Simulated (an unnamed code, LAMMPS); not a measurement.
# Structural relaxation of amorphous 92HfO2-8La2O3 (mol %) (79 atoms), part 2 of 4

Aim: bring amorphous 92HfO2-8La2O3 (mol %) (79 atoms) to a nearby minimum of the energy and see what moves.

unnamed code; Kohn-Sham DFT, PBE, PAW (set soft_2), plane waves.

The cell: 23 Hf, 4 La and 52 O. The quench rate of 50 K/ps is orders of magnitude faster than experiment. The starting topology of bonds comes from the classical model. Only the Γ point is sampled in the main run, in a cell whose shortest periodic width is 10 Å. The levels lack spin–orbit coupling.

So far. Step 3 (Single point at the start): Neighbours are counted within 2.82 Å (O-Hf), 3.19 Å (O-La).

## Step 4: Cell and atoms relaxed

Cell and atoms are freed together, to release stress as well as forces.

File input.yaml:

```yaml
crystal:
  lattice:
    - [10.433, 0.0, 0.0]
    - [0.0, 10.433, 0.0]
    - [0.0, 0.0, 10.433]
  atoms:
    [... the 79 atom lines of step 3 ...]
kpoints:
  mp_grid: { grid: [1, 1, 1] }
hamiltonian:
  xc: pbe
scf:
  occupations: { method: fermi_dirac, width: 0.025 }
output:
  forces: true
relax:
  f_tol: 0.04
  max_steps: 250
  cell: {}
```

The run is started by

```
dft run input.yaml --threads 4 --pin off --max-ram 8192MiB --backend cpu --events-out ev --progress --plain --runs-dir out
```

The program printed:

```text
[...]
Crystal: 79 atoms, lattice volume = 1135.606 Å³
Basis set: ecut = 420 eV, 22119 PW (Γ), exchange–correlation on 144×144×144 points (8 copies of the dense FFT grid, shifted against one another)
Bands: 573, of which v1, the nominal top of the filled ones, is band 477 counted from 1 (476 counted from 0)
Symmetry: 1 space group operations
[...]
k-points: 1
[...]
SCF iter   1: F=—  HF=-416227.061795 eV  |F-HF|=—  |Δ(HF+E_count)|=         —  Δρ=3.91e-3  dr2=1.88e-1  ethr=1.77e-3  ⟨swp⟩=4.0  Hψ=1754  notcnv=0  defer=27
[...]
SCF iter  11: F=-416227.048404 eV  HF=-416227.048404 eV  |F-HF|=1.59e-8  |Δ(HF+E_count)|=   1.26e-8  Δρ=1.50e-6  dr2=3.54e-8  ethr=1.05e-11  ⟨swp⟩=3.0  Hψ=2188  notcnv=0
SCF 1 converged in 11 iterations: F = -416227.048404 eV  dr2 = 3.54e-8
[...]
relax step   1: F+E_penalty+E_count = -416227.04840430 eV  Δ(F+E_penalty+E_count) = +0.000e0 eV  max|allowed force component| = 1.666e0 eV/Å  Δτ_max = 0.0000 Å  P = -8.462 GPa  Ω = 1135.606 Å³  (11 SCF iters, dr2 threshold 1.00e-7 eV, accepted)
[... from here on, the SCF cycles and remarks between the steps are left out ...]
relax step   2: F+E_penalty+E_count = -416229.38867703 eV  Δ(F+E_penalty+E_count) = -2.340e0 eV  max|allowed force component| = 1.274e0 eV/Å  Δτ_max = 0.1948 Å  P = +4.640 GPa  Ω = 1040.609 Å³  energy of the carried Pulay correction = +3.913e-1 eV  (9 SCF iters, dr2 threshold 7.90e-6 eV, accepted)
relax step   3: F+E_penalty+E_count = -416230.34549786 eV  Δ(F+E_penalty+E_count) = -9.568e-1 eV  max|allowed force component| = 6.253e-1 eV/Å  Δτ_max = 0.1032 Å  P = +0.236 GPa  Ω = 1068.368 Å³  energy of the carried Pulay correction = +2.735e-1 eV  (8 SCF iters, dr2 threshold 7.90e-6 eV, accepted)
relax step   4: F+E_penalty+E_count = -416230.73739802 eV  Δ(F+E_penalty+E_count) = -3.919e-1 eV  max|allowed force component| = 7.378e-1 eV/Å  Δτ_max = 0.2000 Å  P = +0.006 GPa  Ω = 1064.037 Å³  energy of the carried Pulay correction = +2.917e-1 eV  (9 SCF iters, dr2 threshold 7.90e-6 eV, accepted)
relax step   5: F+E_penalty+E_count = -416230.88047359 eV  Δ(F+E_penalty+E_count) = -1.431e-1 eV  max|allowed force component| = 2.865e-1 eV/Å  Δτ_max = 0.2000 Å  P = -0.006 GPa  Ω = 1061.627 Å³  energy of the carried Pulay correction = +3.018e-1 eV  (8 SCF iters, dr2 threshold 7.90e-6 eV, accepted)
relax step   6: F+E_penalty+E_count = -416230.89034289 eV  Δ(F+E_penalty+E_count) = -9.869e-3 eV  max|allowed force component| = 2.573e-1 eV/Å  Δτ_max = 0.2000 Å  P = +0.041 GPa  Ω = 1059.852 Å³  energy of the carried Pulay correction = +3.093e-1 eV  (8 SCF iters, dr2 threshold 5.13e-6 eV, accepted)
relax step   7: F+E_penalty+E_count = -416230.92572788 eV  Δ(F+E_penalty+E_count) = -3.538e-2 eV  max|allowed force component| = 4.340e-1 eV/Å  Δτ_max = 0.2000 Å  P = +0.192 GPa  Ω = 1054.466 Å³  energy of the carried Pulay correction = +3.321e-1 eV  (8 SCF iters, dr2 threshold 4.14e-6 eV, accepted)
relax step   8: F+E_penalty+E_count = -416230.94527759 eV  Δ(F+E_penalty+E_count) = -1.955e-2 eV  max|allowed force component| = 1.504e-1 eV/Å  Δτ_max = 0.1039 Å  P = -0.058 GPa  Ω = 1058.092 Å³  energy of the carried Pulay correction = +3.168e-1 eV  (7 SCF iters, dr2 threshold 7.90e-6 eV, accepted)
relax step   9: F+E_penalty+E_count = -416231.01840304 eV  Δ(F+E_penalty+E_count) = -7.313e-2 eV  max|allowed force component| = 1.790e-1 eV/Å  Δτ_max = 0.2000 Å  P = +0.035 GPa  Ω = 1052.253 Å³  energy of the carried Pulay correction = +3.415e-1 eV  (9 SCF iters, dr2 threshold 1.41e-6 eV, accepted)
relax step  10: F+E_penalty+E_count = -416231.10849474 eV  Δ(F+E_penalty+E_count) = -9.009e-2 eV  max|allowed force component| = 2.926e-1 eV/Å  Δτ_max = 0.1443 Å  P = +0.113 GPa  Ω = 1049.265 Å³  energy of the carried Pulay correction = +3.543e-1 eV  (8 SCF iters, dr2 threshold 2.00e-6 eV, accepted)
relax step  11: F+E_penalty+E_count = -416231.22433933 eV  Δ(F+E_penalty+E_count) = -1.158e-1 eV  max|allowed force component| = 5.861e-1 eV/Å  Δτ_max = 0.1983 Å  P = +0.217 GPa  Ω = 1045.843 Å³  energy of the carried Pulay correction = +3.689e-1 eV  (8 SCF iters, dr2 threshold 5.35e-6 eV, accepted)
relax step  12: F+E_penalty+E_count = -416231.36849702 eV  Δ(F+E_penalty+E_count) = -1.442e-1 eV  max|allowed force component| = 2.496e-1 eV/Å  Δτ_max = 0.2000 Å  P = +0.020 GPa  Ω = 1047.560 Å³  energy of the carried Pulay correction = +3.615e-1 eV  (8 SCF iters, dr2 threshold 7.90e-6 eV, accepted)
relax step  13: F+E_penalty+E_count = -416231.44847319 eV  Δ(F+E_penalty+E_count) = -7.998e-2 eV  max|allowed force component| = 2.449e-1 eV/Å  Δτ_max = 0.2000 Å  P = +0.027 GPa  Ω = 1048.091 Å³  energy of the carried Pulay correction = +3.593e-1 eV  (8 SCF iters, dr2 threshold 3.89e-6 eV, accepted)
relax step  14: F+E_penalty+E_count = -416231.52023995 eV  Δ(F+E_penalty+E_count) = -7.177e-2 eV  max|allowed force component| = 2.340e-1 eV/Å  Δτ_max = 0.2000 Å  P = +0.006 GPa  Ω = 1047.406 Å³  energy of the carried Pulay correction = +3.622e-1 eV  (9 SCF iters, dr2 threshold 3.75e-6 eV, accepted)
relax step  15: F+E_penalty+E_count = -416231.55681579 eV  Δ(F+E_penalty+E_count) = -3.658e-2 eV  max|allowed force component| = 1.013e-1 eV/Å  Δτ_max = 0.1042 Å  P = +0.042 GPa  Ω = 1048.763 Å³  energy of the carried Pulay correction = +3.564e-1 eV  (7 SCF iters, dr2 threshold 3.42e-6 eV, accepted)
relax step  16: F+E_penalty+E_count = -416231.56850313 eV  Δ(F+E_penalty+E_count) = -1.169e-2 eV  max|allowed force component| = 4.380e-2 eV/Å  Δτ_max = 0.0701 Å  P = +0.006 GPa  Ω = 1048.029 Å³  energy of the carried Pulay correction = +3.595e-1 eV  (7 SCF iters, dr2 threshold 6.41e-7 eV, accepted)
relax step  17: F+E_penalty+E_count = -416231.56694237 eV  Δ(F+E_penalty+E_count) = +1.561e-3 eV  max|allowed force component| = 2.638e-2 eV/Å  Δτ_max = 0.0461 Å  P = -0.005 GPa  Ω = 1048.748 Å³  energy of the carried Pulay correction = +3.565e-1 eV  (8 SCF iters, dr2 threshold 1.20e-7 eV, accepted)
relax step  18: F+E_penalty+E_count = -416231.36408466 eV  Δ(F+E_penalty+E_count) = +2.029e-1 eV  max|allowed force component| = 2.643e-2 eV/Å  Δτ_max = 0.0000 Å  P = -0.404 GPa  Ω = 1048.748 Å³  stress off target by 4.90e-1 GPa  SCF on the basis re-selected at this cell (its energy is not comparable with the rows above)  (8 SCF iters)
relax step  19: F+E_penalty+E_count = -416231.38248586 eV  Δ(F+E_penalty+E_count) = -1.840e-2 eV  max|allowed force component| = 4.402e-2 eV/Å  Δτ_max = 0.0681 Å  P = -0.117 GPa  Ω = 1045.316 Å³  energy of the carried Pulay correction = +1.399e-2 eV  (8 SCF iters, dr2 threshold 6.01e-7 eV, accepted)
relax step  20: F+E_penalty+E_count = -416231.38476629 eV  Δ(F+E_penalty+E_count) = -2.280e-3 eV  max|allowed force component| = 2.708e-2 eV/Å  Δτ_max = 0.0323 Å  P = -0.016 GPa  Ω = 1045.100 Å³  energy of the carried Pulay correction = +1.483e-2 eV  (8 SCF iters, dr2 threshold 1.21e-7 eV, accepted)
relax step  21: F+E_penalty+E_count = -416231.36874986 eV  Δ(F+E_penalty+E_count) = +1.602e-2 eV  max|allowed force component| = 2.704e-2 eV/Å  Δτ_max = 0.0000 Å  P = -0.031 GPa  Ω = 1045.100 Å³  stress off target by 5.23e-2 GPa  SCF on the basis re-selected at this cell (its energy is not comparable with the rows above)  (6 SCF iters)
relax step  22: F+E_penalty+E_count = -416231.36979129 eV  Δ(F+E_penalty+E_count) = -1.041e-3 eV  max|allowed force component| = 6.087e-3 eV/Å  Δτ_max = 0.0087 Å  P = -0.012 GPa  Ω = 1044.914 Å³  energy of the carried Pulay correction = +7.691e-4 eV  (8 SCF iters, dr2 threshold 6.83e-9 eV, accepted)
relax step  23: F+E_penalty+E_count = -416231.36893451 eV  Δ(F+E_penalty+E_count) = +8.568e-4 eV  max|allowed force component| = 6.034e-3 eV/Å  Δτ_max = 0.0000 Å  P = -0.012 GPa  Ω = 1044.914 Å³  stress off target by 1.59e-2 GPa  SCF on the basis re-selected at this cell (its energy is not comparable with the rows above)  (4 SCF iters)
[...]
SCF converged after 4 iterations
Free energy (F): -416231.368935 eV
[...]
Internal energy: -416231.368935 eV  (E = F + TS)
E sigma→0 (E₀):  -416231.368935 eV
Fermi energy:    13.767489 eV
[...]
--- Forces (eV/Å), atoms counted from 1 ---
  atom   1  Hf    -0.00025293     0.00076044     0.00126736
  atom   2  Hf    -0.00004676    -0.00081924    -0.00241898
  atom   3  Hf    -0.00030283     0.00360384     0.00346562
  atom   4  Hf     0.00000039     0.00137647     0.00018944
  atom   5  Hf    -0.00134814     0.00353334    -0.00144846
  atom   6  Hf    -0.00040926    -0.00035551     0.00028335
  atom   7  Hf     0.00090922    -0.00290644    -0.00217002
  atom   8  Hf     0.00128040     0.00028823    -0.00036471
  atom   9  Hf    -0.00064495     0.00085517     0.00075293
  atom  10  Hf    -0.00105177    -0.00013111    -0.00131493
  atom  11  Hf    -0.00249449     0.00425263     0.00119429
  atom  12  Hf    -0.00082801     0.00181056    -0.00018213
  atom  13  Hf    -0.00004872    -0.00603386    -0.00102274
  atom  14  Hf    -0.00559563     0.00600608     0.00167993
[...]
atom  78  O     -0.00111044     0.00054322     0.00008028
  atom  79  O      0.00105574     0.00092900    -0.00155046
  max |Σ_I F_I| component: 2.37e-5 eV/Å
--- Stress (GPa, compression-positive) ---
       -0.010786       0.002619       0.000986
        0.002619      -0.010944      -0.000234
        0.000986      -0.000234      -0.015535
  P = ⅓ Tr σ = -0.0124 GPa (-0.124 kbar)
--- Relaxed structure (20 steps of the walk, 20 accepted, 3 SCFs on fresh bases) ---
  F+E_penalty+E_count = -416231.36893451 eV   max|allowed force component| = 6.034e-3 eV/Å   (the final SCF, on the basis selected at the relaxed cell)
  cell:  # Å, volume = 1044.9144 Å³
    - [10.127231, 0.170041, 0.152885]
    - [0.170041, 10.266504, -0.030130]
    - [0.152885, -0.030130, 10.055240]
  atoms:
    - { symbol: Hf, position: [0.935403, 0.767976, 0.419356] }
    - { symbol: Hf, position: [0.812974, 0.724791, 0.843430] }
    - { symbol: Hf, position: [0.657063, 0.844593, 0.581448] }
    - { symbol: Hf, position: [0.911008, 0.998514, 0.983079] }
[...]
- { symbol: O, position: [0.445305, 0.274612, 0.582772] }
```

It took 7.1 min on 4 threads of Arm Neoverse V2, shared host; peak memory 1.9 GiB; 27 min of CPU time.

The steps of the relaxation (22 of 23):

```csv
step,energy less that of the first step (eV),largest force component (eV/Å),pressure (GPa),volume (Å³)
1,0.0000,1.6659,-8.46,1135.61
2,-2.3403,1.2737,4.64,1040.61
3,-3.2971,0.6253,0.24,1068.37
4,-3.6890,0.7378,0.01,1064.04
5,-3.8321,0.2865,-0.01,1061.63
6,-3.8419,0.2573,0.04,1059.85
7,-3.8773,0.4340,0.19,1054.47
8,-3.8969,0.1504,-0.06,1058.09
9,-3.9700,0.1789,0.04,1052.25
10,-4.0601,0.2926,0.11,1049.26
11,-4.1759,0.5861,0.22,1045.84
13,-4.4001,0.2449,0.03,1048.09
14,-4.4718,0.2340,0.01,1047.41
15,-4.5084,0.1013,0.04,1048.76
16,-4.5201,0.0438,0.01,1048.03
17,-4.5185,0.0264,0.00,1048.75
18*,-4.3157,0.0264,-0.40,1048.75
19,-4.3341,0.0440,-0.12,1045.32
20,-4.3364,0.0271,-0.02,1045.10
21*,-4.3203,0.0270,-0.03,1045.10
22,-4.3214,0.0061,-0.01,1044.91
23*,-4.3205,0.0060,-0.01,1044.91
```

Relaxation steps marked * repeat the geometry before them on a plane-wave basis chosen anew for their cell, so energy and pressure can jump there. Other such steps can lie between the rows shown.

```csv
cell as run,before,after,change
a (Å),10.433,10.130,-2.9 %
b (Å),10.433,10.268,-1.6 %
c (Å),10.433,10.056,-3.6 %
α (°),90.00,90.33,+0.4 %
β (°),90.00,88.27,-1.9 %
γ (°),90.00,88.09,-2.1 %
volume (Å³/atom),14.37,13.23,-8.0 %
```

The atoms that moved most (Å, as changes of fractional coordinates times the final cell):

```csv
atom,dx,dy,dz,length
O79,0.960,0.227,0.048,0.987
O28,0.037,0.519,0.601,0.795
La26,0.562,0.466,0.203,0.758
O50,0.014,-0.713,-0.236,0.751
La24,0.580,0.330,-0.124,0.679
Hf8,0.081,0.324,-0.483,0.587
O77,-0.482,-0.164,0.274,0.578
O75,-0.013,0.484,-0.286,0.562
```

The relaxation changed the energy by -54.7 meV/atom, and atoms moved by 0.34 Å r.m.s., 0.99 Å at most.

## Step 5: Local order after relaxation

Bonds before and after, by the cutoffs listed below:

```csv
pair,bonds before,bonds after,mean before (Å),mean after (Å),spread before (Å),spread after (Å)
O-Hf,140,146,2.163,2.154,0.092,0.148
```

Density 8.73 g/cm³, 13.23 Å³ an atom.

g(r), total and by pair (bins of 0.2 Å):

```csv
r (Å),total,O-O,O-Hf,O-La,Hf-Hf,Hf-La,La-La
1.90,0.21,0.00,0.54,0.00,0.00,0.00,0.00
2.10,3.09,0.00,8.07,0.00,0.00,0.00,0.00
2.30,1.02,0.00,2.17,2.83,0.00,0.00,0.00
2.50,0.57,0.72,0.06,3.51,0.00,0.00,0.00
2.70,1.13,2.23,0.23,1.11,0.00,0.00,0.00
2.90,1.36,2.85,0.04,1.45,0.18,0.00,0.00
3.10,1.05,1.96,0.25,0.61,0.81,0.00,0.00
3.30,0.91,1.19,0.32,0.19,2.58,1.23,0.00
3.50,0.68,0.60,0.42,0.16,1.69,2.94,4.07
3.70,0.97,0.61,1.06,0.72,2.44,1.64,0.00
3.90,1.09,0.62,1.10,0.77,3.00,2.65,6.65
4.10,1.10,0.95,1.25,1.30,0.93,1.65,0.00
4.30,0.85,0.75,1.05,0.77,0.42,1.23,0.00
4.50,0.94,0.48,1.56,1.17,0.39,0.45,2.60
4.70,1.05,0.77,1.54,0.91,0.58,0.63,0.00
4.90,0.93,0.92,1.07,0.91,0.26,0.93,2.23
```

Bonds by pair of elements; cutoffs follow the first minimum of g(r), held within bounds set by covalent radii, and pairs that aren't listed don't count as bonded:

```csv
pair A-B,cutoff (Å),bonds,mean length (Å),spread (Å),shortest (Å),B about A,A about B
O-Hf,2.82,146,2.15,0.148,1.95,2.81,6.35
O-La,3.19,32,2.63,0.25,2.35,0.615,8
```

The cutoff for O-La falls short of the minimum of g(r), so counts run low and odd coordinations can be artefacts.

How many atoms have how many bonded neighbours:

```csv
element,mean,2,3,4,5,6,7,8,9
Hf,6.35,0,0,0,0,15,8,0,0
La,8,0,0,0,0,0,1,2,1
O,3.42,2,27,22,1,0,0,0,0
```

Bond angles (no mean is given where the spread exceeds 20°):

```csv
angle,count,mean (°),spread (°)
O-Hf-O,393,-,-
Hf-O-Hf,145,114,18.5
Hf-O-La,69,108,19.2
La-O-La,11,-,-
```

Bond length by coordination (bonds to H left out):

```csv
element,coordination,atoms,mean bond length (Å)
Hf,6,15,2.12
Hf,7,8,2.21
La,7,1,2.54
La,8,2,2.64
La,9,1,2.67
O,2,2,2.00
O,3,27,2.14
O,4,22,2.32
O,5,1,2.55
```

First main peaks of g(r), for some of the pairs, lie near 2.9 Å (O-O), 2.1 Å (O-Hf) and 2.5 Å (O-La).

(Continued in part 3 of 4.)

[Long decimals in the printed logs are rounded to 6 places.]

[Logs are printed without paths, hosts, clocks, repeated set-up lines and the standing remarks that a program may print on its own settings, such as how far it seeks lower states.]

[Hosts, paths, dates, database ids (printed as entryN), source tags and the programs' standing remarks are cut or masked in the printed files.]

[A walk said to have stopped at its limit may instead have ended on an SCF cycle that didn't converge.]
